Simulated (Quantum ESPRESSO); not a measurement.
# Voltage at the next charge: Co(0001), 4 layers, one monolayer of Cl on fcc sites against an electrode

Method. Quantum ESPRESSO 7.5, PBE, GBRV ultrasoft; ESM with bc3, a metal electrode 5.89 Å above the top atoms; cell area 5.456 Å²; ions fixed. V is the potential energy of an electron at the electrode over the slab's Fermi level, divided by e, so that it equals the work function at zero charge; positive charge removes electrons.

```tsv
charge (e a cell)	V (V)
0	4.311
0.0082	5.634
0.0164	6.966
```

**Question.** What is V at a charge of 0.0327 e, and what capacitance do the rows imply?

By hand: The last two rows give dV/dq = (6.966 − 5.634)/(0.0164 − 0.0082) = 162.4 V/e, so C = 1602/(5.456 × 162.4) = 1.81 µF/cm², an effective gap of 8.854/1.81 = 4.90 Å. At constant C, V = 6.966 + 162.4 × 0.0163 = 9.61 V.

What the calculation gave: V = 9.623 V; the estimate misses by −0.01 V, 0.4 % of the step. Over the three intervals C goes 1.82, 1.81 and 1.80 µF/cm².

Caveats: Vacuum fills the gap; a dielectric or electrolyte would change C. The slab is thin.

Measured cost of this study's runs, whether or not they are used above (Quantum ESPRESSO's pw.x, SCF, PBE, spin-polarised, Co4Cl, 5 atoms, k-mesh 12×12×1, cutoff 40 Ry): 4 runs, 2.7 to 3.7 min each, on 4 MPI ranks of Arm Neoverse N1, shared host.

[Logs are printed without paths, hosts, clocks, repeated set-up lines and the standing remarks that a program may print on its own settings, such as how far it seeks lower states.]
